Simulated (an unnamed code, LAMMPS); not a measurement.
# A frame of liquid Mg44Si45Fe11 (at. %) from 1500 K, run at 300 K (62 atoms) in motion, part 2 of 3

Aim: follow a frame of liquid Mg44Si45Fe11 (at. %) from 1500 K, run at 300 K (62 atoms) for a short time with forces from DFT, then look at structure and electrons in the last frame.

unnamed code; Kohn-Sham DFT, PBE, PAW (set soft_2), plane waves.

The cell: 27 Mg, 28 Si and 7 Fe. The starting topology of bonds comes from the classical model. The cell was made at 1500 K but the dynamics is set to 300 K: the trajectory isn't one at 1500 K. The Brillouin zone is sampled at Γ only, in a cell whose shortest periodic width is 11 Å.

So far. Step 3 (Single point at the start): The r.m.s. force component of 0.63 eV/Å sets the starting point.

## 4. Dynamics started at 300 K

A Langevin thermostat couples each atom to a heat bath, at the price of damped dynamics. The time step is 2.0 fs.

input.yaml

```yaml
crystal:
  lattice:
    - [11.40446, 0.0, 0.0]
    - [0.0, 11.40446, 0.0]
    - [0.0, 0.0, 11.40446]
  atoms:
    [... the 62 atom lines of step 3 ...]
magnetization:
  spin_polarized: true
kpoints:
  mp_grid: { grid: [1, 1, 1] }
hamiltonian:
  xc: pbe
scf:
  occupations: { method: gaussian, width: 0.05 }
  lower_state_search: "off"
output:
  forces: true
md:
  timestep: 2.0
  n_steps: 90
  ensemble: nvt_langevin
  temperature: 300
  initial_velocities: maxwell_boltzmann
  seed: 5263
```

Command:

```console
> dft run input.yaml --threads 8 --pin off --max-ram 15872MiB --backend cpu --events-out ev --progress --plain --runs-dir out
```

Numbers of over 12 decimals in the logs are rounded to 6 here.

The log of the run:

```text
Warning: md: disabling space-group detection — thermal motion breaks the input geometry's symmetry, so no spatial operation reduces the k-mesh or symmetrises the density; time reversal is kept, so that k and −k are solved as one point where they differ and the mesh holds both, and exact exchange and, on two spinor components, a DFT+U term hold to it where the run has them: [...]
[...]
Crystal: 62 atoms, lattice volume = 1483.284 Å³
Basis set: ecut = 420 eV, 28991 PW (Γ), exchange–correlation on 160×160×160 points (8 copies of the dense FFT grid, shifted against one another)
Bands: 317, of which v1, the nominal top of the filled ones, is band 247 counted from 1 (246 counted from 0)
Symmetry: 1 space group operations
k-points: 1
[...]
Starting moments: Σ|m| = 15.4 μB on 7 of 62 sites
[...]
SCF iter   1: F=—  HF=-101131.628359 eV  |F-HF|=—  |Δ(HF+E_count)|=         —  Δρ=1.11e-1 (↑2.64e-2 ↓1.11e-1)  dr2=8.74e2  dr2_m=2.65e1  M=2.075 μB ∫|m|=4.684 μB  β_m=0.30  ethr=3.10e-3  ⟨swp⟩=6.0  Hψ=2474  notcnv=0  defer=34
[...]
SCF iter  54: F=-101082.041688 eV  HF=-101082.041688 eV  |F-HF|=4.64e-8  |Δ(HF+E_count)|=   1.61e-8  Δρ=1.82e-6 (↑9.99e-7 ↓1.82e-6)  dr2=7.76e-8  dr2_m=1.53e-8  M=10.810 μB ∫|m|=16.080 μB  ethr=2.02e-11  ⟨swp⟩=2.0  Hψ=1771  notcnv=0
SCF 1 converged in 54 iterations: F = -101082.041688 eV  dr2 = 7.76e-8
[...]
md step     0: t =     0.00 fs  T =   295.2 K  F+E_penalty+E_count = -101082.04168829 eV  E_kin = 2.365458 eV  (54 SCF iters)
[... from here on, the SCF cycles and remarks between the steps are left out ...]
md step     1: t =     2.00 fs  T =   302.5 K  F+E_penalty+E_count = -101082.09316564 eV  E_kin = 2.424316 eV  (30 SCF iters)
md step     2: t =     4.00 fs  T =   315.0 K  F+E_penalty+E_count = -101082.21545182 eV  E_kin = 2.524157 eV  (37 SCF iters)
md step     3: t =     6.00 fs  T =   339.8 K  F+E_penalty+E_count = -101082.39552524 eV  E_kin = 2.723268 eV  (38 SCF iters)
md step     4: t =     8.00 fs  T =   364.3 K  F+E_penalty+E_count = -101082.62492016 eV  E_kin = 2.919146 eV  (35 SCF iters)
md step     5: t =    10.00 fs  T =   402.4 K  F+E_penalty+E_count = -101082.89319950 eV  E_kin = 3.224762 eV  (32 SCF iters)
md step     6: t =    12.00 fs  T =   430.8 K  F+E_penalty+E_count = -101083.18979816 eV  E_kin = 3.452591 eV  (31 SCF iters)
md step     7: t =    14.00 fs  T =   451.9 K  F+E_penalty+E_count = -101083.50551379 eV  E_kin = 3.621187 eV  (30 SCF iters)
md step     8: t =    16.00 fs  T =   493.1 K  F+E_penalty+E_count = -101083.83402743 eV  E_kin = 3.951634 eV  (28 SCF iters)
md step     9: t =    18.00 fs  T =   506.4 K  F+E_penalty+E_count = -101084.16248971 eV  E_kin = 4.058468 eV  (31 SCF iters)
md step    10: t =    20.00 fs  T =   544.8 K  F+E_penalty+E_count = -101084.47879715 eV  E_kin = 4.365802 eV  (30 SCF iters)
md step    11: t =    22.00 fs  T =   573.1 K  F+E_penalty+E_count = -101084.77495272 eV  E_kin = 4.593191 eV  (27 SCF iters)
md step    12: t =    24.00 fs  T =   601.0 K  F+E_penalty+E_count = -101085.04007404 eV  E_kin = 4.816339 eV  (28 SCF iters)
md step    13: t =    26.00 fs  T =   626.9 K  F+E_penalty+E_count = -101085.26941140 eV  E_kin = 5.023950 eV  (25 SCF iters)
md step    14: t =    28.00 fs  T =   644.7 K  F+E_penalty+E_count = -101085.47031778 eV  E_kin = 5.166614 eV  (25 SCF iters)
md step    15: t =    30.00 fs  T =   651.5 K  F+E_penalty+E_count = -101085.64052660 eV  E_kin = 5.220857 eV  (25 SCF iters)
md step    16: t =    32.00 fs  T =   661.3 K  F+E_penalty+E_count = -101085.77255038 eV  E_kin = 5.299468 eV  (28 SCF iters)
md step    17: t =    34.00 fs  T =   659.1 K  F+E_penalty+E_count = -101085.86890441 eV  E_kin = 5.282469 eV  (25 SCF iters)
md step    18: t =    36.00 fs  T =   645.4 K  F+E_penalty+E_count = -101085.93395805 eV  E_kin = 5.172542 eV  (25 SCF iters)
md step    19: t =    38.00 fs  T =   624.2 K  F+E_penalty+E_count = -101085.97283453 eV  E_kin = 5.002026 eV  (25 SCF iters)
md step    20: t =    40.00 fs  T =   640.3 K  F+E_penalty+E_count = -101085.99040238 eV  E_kin = 5.131168 eV  (23 SCF iters)
md step    21: t =    42.00 fs  T =   630.8 K  F+E_penalty+E_count = -101085.98384024 eV  E_kin = 5.055208 eV  (23 SCF iters)
md step    22: t =    44.00 fs  T =   609.6 K  F+E_penalty+E_count = -101085.96257213 eV  E_kin = 4.885557 eV  (24 SCF iters)
md step    23: t =    46.00 fs  T =   593.4 K  F+E_penalty+E_count = -101085.93779197 eV  E_kin = 4.755827 eV  (22 SCF iters)
[...]
md step    83: t =   166.00 fs  T =   499.6 K  F+E_penalty+E_count = -101090.98460062 eV  E_kin = 4.003911 eV  (23 SCF iters)
md step    84: t =   168.00 fs  T =   512.1 K  F+E_penalty+E_count = -101091.00860911 eV  E_kin = 4.103932 eV  (23 SCF iters)
md step    85: t =   170.00 fs  T =   516.0 K  F+E_penalty+E_count = -101091.03151782 eV  E_kin = 4.135610 eV  (21 SCF iters)
md step    86: t =   172.00 fs  T =   507.1 K  F+E_penalty+E_count = -101091.06115715 eV  E_kin = 4.063963 eV  (24 SCF iters)
md step    87: t =   174.00 fs  T =   502.5 K  F+E_penalty+E_count = -101091.09456717 eV  E_kin = 4.026760 eV  (25 SCF iters)
md step    88: t =   176.00 fs  T =   508.1 K  F+E_penalty+E_count = -101091.12596080 eV  E_kin = 4.072060 eV  (27 SCF iters)
md step    89: t =   178.00 fs  T =   504.7 K  F+E_penalty+E_count = -101091.15388111 eV  E_kin = 4.044689 eV  (25 SCF iters)
md step    90: t =   180.00 fs  T =   510.8 K  F+E_penalty+E_count = -101091.18093034 eV  E_kin = 4.093608 eV  (26 SCF iters)
SCF converged after 26 iterations
Magnetization: 14.0211 μB (254.0105 up, 239.9895 down)
Absolute magnetization: 17.7801 μB (∫|ρ↑−ρ↓|, with the PAW one-centre terms)
[...]
Per-site moments (μB) at R_I (Å): [(0.00509152, 1.108400), (0.00285116, 1.183139), (0.00243878, 1.107973), (-0.00401511, 1.135327), (-0.010754, 1.294483), [...]
Free energy (F): -101091.180930 eV
[...]
Internal energy: -101091.165212 eV  (E = F + TS)
E sigma→0 (E₀):  -101091.173071 eV
Entropy (-TS):   -0.015718 eV (-0.254 meV/atom)
Fermi energy:    5.216359 eV
[...]
--- Forces (eV/Å), atoms counted from 1 ---
  atom   1  Mg    -0.04228381     0.29754820    -0.12945190
  atom   2  Mg     0.17933632     0.20807302     0.13232932
  atom   3  Mg    -0.41194662    -0.05243777     0.00774679
  atom   4  Mg     0.20178353     0.02763985    -0.19528616
  atom   5  Mg    -0.13064773     0.17695449     0.43856736
  atom   6  Mg     0.04749401    -0.10272573    -0.12492040
  atom   7  Mg    -0.41132143    -0.30956715     0.25501846
  atom   8  Mg     0.11938414     0.28008059    -0.04276978
  atom   9  Mg    -0.05129424    -0.02396141     0.12151512
  atom  10  Mg     0.10536782     0.07307326    -0.12486489
  atom  11  Mg    -0.21108808     0.18259245     0.19536748
  atom  12  Mg     0.11795244     0.18012502     0.14153045
  atom  13  Mg    -0.21549060    -0.38038623     0.28383802
  atom  14  Mg    -0.54201795    -0.36102496    -0.06276054
[...]
atom  61  Fe     0.35444661    -0.00993093    -0.15485439
  atom  62  Fe    -0.77474779    -0.54178750    -0.43627104
  max |Σ_I F_I| component: 5.09e-5 eV/Å
--- MD trajectory: 90 steps, t = 0.0 → 180.0 fs ---
  final state: T = 510.8 K   F+E_penalty+E_count = -101091.18093034 eV   E_kin = 4.093608 eV
```

The job ended after 46 min (8 threads of Arm Neoverse V1, shared host; peak memory 2.8 GiB; 5.5 h of CPU time).

The program notes that it switched symmetry off.

Rows from the run:

```csv
time (fs),T (K),potential (meV/atom)
0.0,295,0.0
12.0,431,-18.5
24.0,601,-48.4
36.0,645,-62.8
48.0,588,-62.3
60.0,527,-64.2
72.0,529,-78.5
84.0,555,-94.9
96.0,530,-109.9
108.0,611,-123.7
120.0,578,-132.9
132.0,572,-136.3
144.0,564,-139.8
156.0,537,-142.6
168.0,512,-144.6
180.0,511,-147.4
```

Mean square displacement from the first frame to the last: Mg 0.61 Å², Si 0.55 Å², Fe 0.29 Å².

The mean square displacement by time lag:

```csv
time lag (fs),Fe (Å²),Mg (Å²),Si (Å²)
2.0,1.1e-4,2.2e-4,1.9e-4
4.0,4.4e-4,8.6e-4,7.5e-4
8.0,0.00175,0.00342,0.00300
12.0,0.00392,0.00762,0.00670
16.0,0.00693,0.0134,0.0118
20.0,0.0107,0.0206,0.0182
24.0,0.0152,0.0293,0.0258
26.0,0.0177,0.0340,0.0300
30.0,0.0233,0.0444,0.0392
34.0,0.0294,0.0558,0.0492
38.0,0.0360,0.0680,0.0601
42.0,0.0430,0.0808,0.0715
46.0,0.0504,0.0941,0.0835
48.0,0.0542,0.101,0.0897
52.0,0.0621,0.115,0.102
56.0,0.0701,0.129,0.115
60.0,0.0783,0.143,0.128
64.0,0.0865,0.158,0.141
68.0,0.0949,0.173,0.155
70.0,0.0991,0.180,0.162
74.0,0.108,0.195,0.175
78.0,0.116,0.210,0.189
82.0,0.124,0.225,0.202
86.0,0.133,0.240,0.216
90.0,0.141,0.255,0.230
```

Over the second half of 180 fs the temperature averages 552 K, falling from about 566 to 506 K (means over the first and last quarter of that half). From first frame to last Mg has the largest mean square displacement, 0.61 Å² at the end; the farthest move is 1.49 Å. The mean temperature of 552 K lies well off the 300 K of the input, so the thermostat hasn't yet brought the run to equilibrium. The run spans 0.18 ps, too short for its means to be equilibrium values.

## 5. Local order late in the run

The g(r) is a mean over the second half.

Density 2.05 g/cm³, 23.92 Å³ an atom.

Mean of 17 frames. Pair distribution functions g(r), in bins of 0.2 Å:

```csv
r (Å),total,Si-Si,Si-Mg,Si-Fe,Mg-Mg,Mg-Fe,Fe-Fe
2.20,0.24,0.17,0.00,1.99,0.00,0.00,0.27
2.40,1.62,2.90,0.05,7.88,0.00,0.00,16.55
2.60,1.50,1.98,1.10,4.75,0.00,0.40,11.66
2.80,1.83,0.44,3.66,1.60,0.16,0.59,4.13
3.00,1.54,0.50,2.54,0.45,1.24,1.21,3.33
3.20,1.18,0.32,1.26,0.49,1.92,1.46,4.21
3.40,0.98,0.41,1.14,0.50,1.65,0.73,0.88
3.60,0.89,1.02,0.71,0.36,1.58,0.65,0.00
3.80,0.90,1.06,0.74,0.73,1.30,0.48,2.06
4.00,0.89,1.36,0.59,0.87,1.13,0.54,2.25
4.20,0.92,1.29,0.84,0.92,0.70,0.62,2.68
4.40,0.92,0.97,0.73,1.46,0.85,1.03,1.64
4.60,1.03,1.40,0.82,1.60,0.76,1.11,0.00
4.80,0.95,1.09,0.71,1.43,0.93,1.17,0.80
5.00,1.01,0.94,1.00,1.20,0.90,1.20,1.03
5.20,1.05,0.95,1.07,0.68,1.21,1.27,0.77
5.40,1.00,0.90,0.89,0.84,1.35,1.25,0.25
5.60,1.12,0.96,1.29,0.75,1.21,1.22,0.00
```

(Continued in part 3 of 3.)

[Logs are printed without paths, hosts, clocks, repeated set-up lines and the standing remarks that a program may print on its own settings, such as how far it seeks lower states.]

[Hosts, paths, dates, database ids (printed as entryN), source tags and the programs' standing remarks are cut or masked in the printed files.]
